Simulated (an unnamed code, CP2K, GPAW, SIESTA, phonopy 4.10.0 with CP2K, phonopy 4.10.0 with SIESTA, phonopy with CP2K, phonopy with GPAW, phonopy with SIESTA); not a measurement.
# TiO2 (P-3m1): zone-centre modes from displaced atoms, part 2 of 2

Is this structure of TiO2 (P-3m1) stable at the zone centre, and do the programs agree?

unnamed code; DFT LDA, scalar-relativistic, plane waves, PAW (first level; the others are named where they enter).

So far, highest optical zone-centre mode (no LO-TO term) (cm⁻¹): step 6 (reference phonons by linear response, LDA) 647; step 9 (force constants by phonopy, SIESTA LDA DZP) 648.

### 13. Force constants by phonopy, SIESTA LDA TZP

The input, phonons.py:

```python
import numpy as np
import phonopy

ph = phonopy.load('phonopy_disp.yaml', produce_fc=False, is_nac=False)
f = np.load('forces.npy')
ph.forces = f - f.mean(axis=1, keepdims=True)
ph.produce_force_constants()
ph.symmetrize_force_constants()
ph.run_qpoints([[0, 0, 0]])
print('THz', np.round(ph.qpoints.frequencies[0], 3))
ph.set_irreps([0, 0, 0], degeneracy_tolerance=0.05)
ph.show_irreps()
```

Command:

```console
$ python phonons.py
```

Numbers from this step:

* highest optical zone-centre mode (no LO-TO term): 652.3 cm⁻¹
* lowest optical zone-centre mode: 194.8 cm⁻¹

No LO-TO term; unit eigenvectors of the mass-weighted matrix. The modes at Γ (shares of kinetic energy by element, %):

| mode | frequency (cm⁻¹) | Ti % | O % |
| --- | --- | --- | --- |
| 1 | 0.0 | 60 | 40 |
| 2 | 0.0 | 60 | 40 |
| 3 | 0.0 | 60 | 40 |
| 4 | 194.8 | 40 | 60 |
| 5 | 194.8 | 40 | 60 |
| 6 | 528.1 | 0 | 100 |
| 7 | 528.1 | 0 | 100 |
| 8 | 619.5 | 0 | 100 |
| 9 | 652.3 | 40 | 60 |

The highest optical mode goes from 647 cm⁻¹ in the first level to 652 cm⁻¹ in the same cell.

### 14. Side by side: unnamed-code LDA and SIESTA LDA TZP

Modes are paired by rank here, not by symmetry.

The SIESTA run has an energy shift of 0.02 Ry.

Worked out from the results:

* root-mean-square difference: 10.77 cm⁻¹
* largest difference: 15.74 cm⁻¹

Mode numbers are those of the first run; the acoustic modes at Γ are left out. Frequencies side by side, by row:

```
q (reciprocal lattice)  mode  unnamed LDA (cm⁻¹)  SIESTA LDA TZP (cm⁻¹)
                 0 0 0     4              200.1                  194.8
                 0 0 0     5              200.1                  194.8
                 0 0 0     6              514.6                  528.1
                 0 0 0     7              514.6                  528.1
                 0 0 0     8              603.8                  619.5
                 0 0 0     9                647                  652.3
```

The largest difference on the solved modes is 15.7 cm⁻¹, 2.4 % of the first level's highest frequency, between 604 and 620 cm⁻¹ as paired by rank.

### 15. Relaxing the atoms, CP2K GFN1-xTB

The cell is kept, and the atoms are brought to rest at this level, so that the force constants belong to its own geometry. Extended tight binding keeps a minimal basis and fitted matrix elements, to save cost against DFT; its parameters were fitted to molecules.

This step: GFN1-xTB tight binding, periodic (CP2K 2026.2).

The input, relax.py:

```python
import os
import numpy as np
from ase.io import read, write
from ase.calculators.cp2k import CP2K
from ase.constraints import FixSymmetry
from ase.optimize import BFGS

INP = '''&FORCE_EVAL
 &DFT
  &QS
   METHOD xTB
   EPS_DEFAULT 1E-12
   &XTB
    GFN_TYPE 1
    DO_EWALD T
    CHECK_ATOMIC_CHARGES F
   &END
  &END
  &POISSON
   &EWALD
    EWALD_TYPE SPME
    ALPHA 1.0
    GMAX 75
   &END
  &END
  &KPOINTS
   SCHEME MONKHORST-PACK 9 9 1
   GAMMA_CENTERED T
  &END
  &SCF
   EPS_SCF 1E-6
   SCF_GUESS ATOMIC
   ADDED_MOS 8
   &DIAGONALIZATION
   &END
   &MIXING
    METHOD BROYDEN_MIXING
    ALPHA 0.2
    NBUFFER 10
   &END
   &SMEAR
    METHOD FERMI_DIRAC
    ELECTRONIC_TEMPERATURE 300
   &END
  &END
 &END
&END'''

def calculator(label):
    return CP2K(command='mpirun -n 2 cp2k.psmp -s', label=label, xc=None, basis_set=None, basis_set_file=None, potential_file=None,
                pseudo_potential=None, cutoff=None, max_scf=200, poisson_solver=None, stress_tensor=False, print_level='MEDIUM', inp=INP)

atoms = read('POSCAR')
atoms.set_constraint(FixSymmetry(atoms, symprec=1e-3))
atoms.calc = calculator('relax')
opt = BFGS(atoms, trajectory='relax.traj')
if not opt.run(fmax=0.002, steps=80):
    raise RuntimeError('relaxation not converged')
print('cell', atoms.cell.cellpar().round(4), 'volume per atom', round(atoms.get_volume() / len(atoms), 4))
```

The input, POSCAR:

```
Ti O 
 1.0000000000000000
     2.9343845034417821   -0.0000000000288669   -0.0000000000000000
    -1.4671922516958920    2.5412515244664022    0.0000000000000000
    -0.0000000000000000    0.0000000000000000   28.3079999999999998
 Ti  O  
   1   2
Direct
 -0.0000000000000000  0.0000000000000000  0.3532570298000000
  0.3333333333333334  0.6666666666666667  0.3868583280483566
  0.6666666666666666  0.3333333333333334  0.3196557315516434
```

Command:

```console
$ python relax.py
```

Relaxation path:

| step | energy less that of the first step (eV) | largest force (eV/Å) |
| --- | --- | --- |
| 1 | 0.0000 | 0.1568 |
| 2 | -0.0006 | 0.1193 |
| 3 | -0.0015 | 0.0013 |

Final coordinates:

```xyz
3
Lattice="2.9344 0.0000 0.0000 -1.4672 2.5413 0.0000 0.0000 0.0000 28.3080" Properties=species:S:1:pos:R:3
Ti    0.0000    0.0000   10.0000
O     0.0000    1.6942   10.9418
O     1.4672    0.8471    9.0582
```

The free energy falls by 0.5 meV an atom, and the optimiser's largest gradient ends at 0.001 eV/Å.

### 16. Forces on displaced atoms, CP2K GFN1-xTB

The input, forces.py:

```python
import os
import numpy as np
from ase.io import read, write
from ase.calculators.cp2k import CP2K
from glob import glob

INP = '''&FORCE_EVAL
 &DFT
  &QS
   METHOD xTB
   EPS_DEFAULT 1E-12
   &XTB
    GFN_TYPE 1
    DO_EWALD T
    CHECK_ATOMIC_CHARGES F
   &END
  &END
  &POISSON
   &EWALD
    EWALD_TYPE SPME
    ALPHA 1.0
    GMAX 75
   &END
  &END
  &KPOINTS
   SCHEME MONKHORST-PACK 9 9 1
   GAMMA_CENTERED T
  &END
  &SCF
   EPS_SCF 1E-6
   SCF_GUESS ATOMIC
   ADDED_MOS 8
   &DIAGONALIZATION
   &END
   &MIXING
    METHOD BROYDEN_MIXING
    ALPHA 0.2
    NBUFFER 10
   &END
   &SMEAR
    METHOD FERMI_DIRAC
    ELECTRONIC_TEMPERATURE 300
   &END
  &END
 &END
&END'''

def calculator(label):
    return CP2K(command='mpirun -n 2 cp2k.psmp -s', label=label, xc=None, basis_set=None, basis_set_file=None, potential_file=None,
                pseudo_potential=None, cutoff=None, max_scf=200, poisson_solver=None, stress_tensor=False, print_level='MEDIUM', inp=INP)

forces = []
for name in sorted(glob('POSCAR-*')):
    atoms = read(name, format='vasp')
    atoms.calc = calculator(name.replace('POSCAR', 'disp'))
    forces.append(atoms.get_forces())
    print(name, 'energy', round(atoms.get_potential_energy(), 6), 'eV  largest force', round(float(abs(forces[-1]).max()), 5), 'eV/A', flush=True)
    atoms.calc.close()
np.save('forces.npy', np.array(forces))
```

The input, POSCAR:

```
Ti O 
 1.0000000000000000
     2.9343844876035412    0.0000000000000000    0.0000000000000000
    -1.4671922688017704    2.5412514963018937    0.0000000000000000
     0.0000000000000000    0.0000000000000000   28.3079999999999998
 Ti  O  
   1   2
Direct
  0.0000000000000000  0.0000000000000000  0.3532570000000001
  0.3333333333333334  0.6666666666666666  0.3865270500000000
  0.6666666666666667  0.3333333333333333  0.3199869500000001
```

The input, displace.py:

```python
import phonopy
from phonopy.interface.calculator import read_crystal_structure, write_supercells_with_displacements

cell, info = read_crystal_structure('POSCAR', interface_mode='vasp')
ph = phonopy.Phonopy(cell, supercell_matrix=[1, 1, 1], primitive_matrix='P')
ph.generate_displacements(distance=0.03)
write_supercells_with_displacements('vasp', ph.supercell, ph.supercells_with_displacements)
ph.save('phonopy_disp.yaml')
print(len(ph.supercells_with_displacements), 'displaced supercells of', len(ph.supercell), 'atoms')
```

Command:

```console
$ python displace.py
$ python forces.py
```

The largest force components lie between 0.38 and 0.52 eV/Å.

### 17. Force constants by phonopy, CP2K GFN1-xTB

phonons.py is that of step 13.

Command:

```console
$ python phonons.py
```

Numbers from this step:

```yaml
highest_optical_zone_centre_mode_no_lo_to_term: 538.0 cm⁻¹
lowest_optical_zone_centre_mode: -96.81 cm⁻¹
```

No LO-TO term; unit eigenvectors of the mass-weighted matrix. The modes at Γ (shares of kinetic energy by element, %) (negative means imaginary):

```csv
mode,frequency (cm⁻¹),Ti %,O %
1,-96.8,40,60
2,-96.8,40,60
3,0.0,60,40
4,0.0,60,40
5,0.0,60,40
6,335.6,0,100
7,335.6,0,100
8,498.3,40,60
9,538.0,0,100
```

Displacements in mode 1 (-96.8 cm⁻¹), the largest set to 1:
```
Ti1  0.00  0.67  0.00
O2   0.00 -1.00  0.00
O3   0.00 -1.00  0.00
```

Displacements in mode 7 (335.6 cm⁻¹), the largest set to 1:
```
Ti1  0.00  0.00  0.00
O2  -0.11 -1.00  0.00
O3   0.11  1.00  0.00
```

The highest optical mode goes from 647 cm⁻¹ in the first level to 538 cm⁻¹ in the same cell, which was relaxed with LDA and not with GFN1-xTB. An imaginary mode of 97i cm⁻¹ appears.

### 18. The two compared: unnamed-code LDA and CP2K GFN1-xTB

Numbers from this step:

```yaml
root_mean_square_difference: 209.5 cm⁻¹
largest_difference: 296.9 cm⁻¹
```

Mode numbers are those of the first run; the acoustic modes at Γ are left out. Frequencies side by side, by row:

```csv
q (reciprocal lattice),mode,unnamed-code LDA (cm⁻¹),CP2K GFN1-xTB (cm⁻¹)
0 0 0,4,200.1,-96.81
0 0 0,5,200.1,-96.81
0 0 0,6,514.6,335.6
0 0 0,7,514.6,335.6
0 0 0,8,603.8,498.3
0 0 0,9,647,538
```

The largest difference on the solved modes is 296.9 cm⁻¹, 46 % of the first level's highest frequency, between 200 and 97i cm⁻¹ as paired by rank.

### 19. The ladder

Results are set side by side.

Optical modes at the zone centre, no LO-TO term. Levels:

```csv
level,volume (Å³/atom),highest (cm⁻¹),median (cm⁻¹),lowest optical (cm⁻¹),imaginary modes,CPU time (s)
unnamed-code LDA,70.36,647,514.6,200.1,0,110.9
SIESTA LDA DZP,70.36,648,508.7,160.6,0,-
SIESTA LDA TZP,70.36,652.3,528.1,194.8,0,-
CP2K GFN1-xTB,70.36,538,335.6,-96.8,2,-
```

The highest mode spans 538.0 to 652.3 cm⁻¹ over the rows.

### 20. Summary of results

```json
{
 "space group after relaxation": "P-3m1",
 "area per atom": "2.49 Å²",
 "gap on the k-mesh": "2.85 eV",
 "highest and lowest optical mode, unnamed-code LDA": "647 and 200 cm⁻¹",
 "highest and lowest optical mode, SIESTA LDA DZP": "648 and 161 cm⁻¹",
 "highest and lowest optical mode, SIESTA LDA TZP": "652 and 195 cm⁻¹",
 "highest and lowest optical mode, CP2K GFN1-xTB": "538 and -97 cm⁻¹",
 "highest optical zone-centre mode (no LO-TO term) (first level)": "647.0 cm⁻¹"
}
```

In words: With unnamed-code LDA the optical modes of TiO2 at the zone centre run from 200 to 647 cm⁻¹, so it is stable at Γ. In the first level's cell, SIESTA LDA TZP misses unnamed-code LDA by 1.7 %, and CP2K GFN1-xTB, the farthest of those kept, misses it by 32 % of its highest frequency (root mean square). Of the further levels SIESTA LDA DZP and SIESTA LDA TZP stand closest, 3.6 % apart by the same measure. Imaginary modes count as negative numbers here; near zero a small change of the force constants moves a frequency far, so these shares overstate differences in soft modes and another measure could rank the levels otherwise. Where modes are paired by rank, a crossing of modes can hide larger changes than these shares show. Run on this crystal but set aside and not shown: GPAW LDA dzp (a grid too coarse for forces; it missed the first level by 15 % in the root mean square). Only CP2K GFN1-xTB has imaginary modes at the zone centre. Fitted and semiempirical models are trusted only near the systems that they were fitted to. These are harmonic frequencies at zero temperature: anharmonic shifts and linewidths and thermal expansion are left out. The sheet is repeated along c with vacuum between and no cut of the Coulomb interaction. The sheet was typed on a prototype.

[Host names and launcher messages were left out of these logs when they were recorded.]

[Logs are printed without paths, hosts, clocks, repeated set-up lines and the standing remarks that a program may print on its own settings, such as how far it seeks lower states.]

[Hosts, paths, dates, database ids (printed as entryN), source tags and the programs' standing remarks are cut or masked in the printed files.]
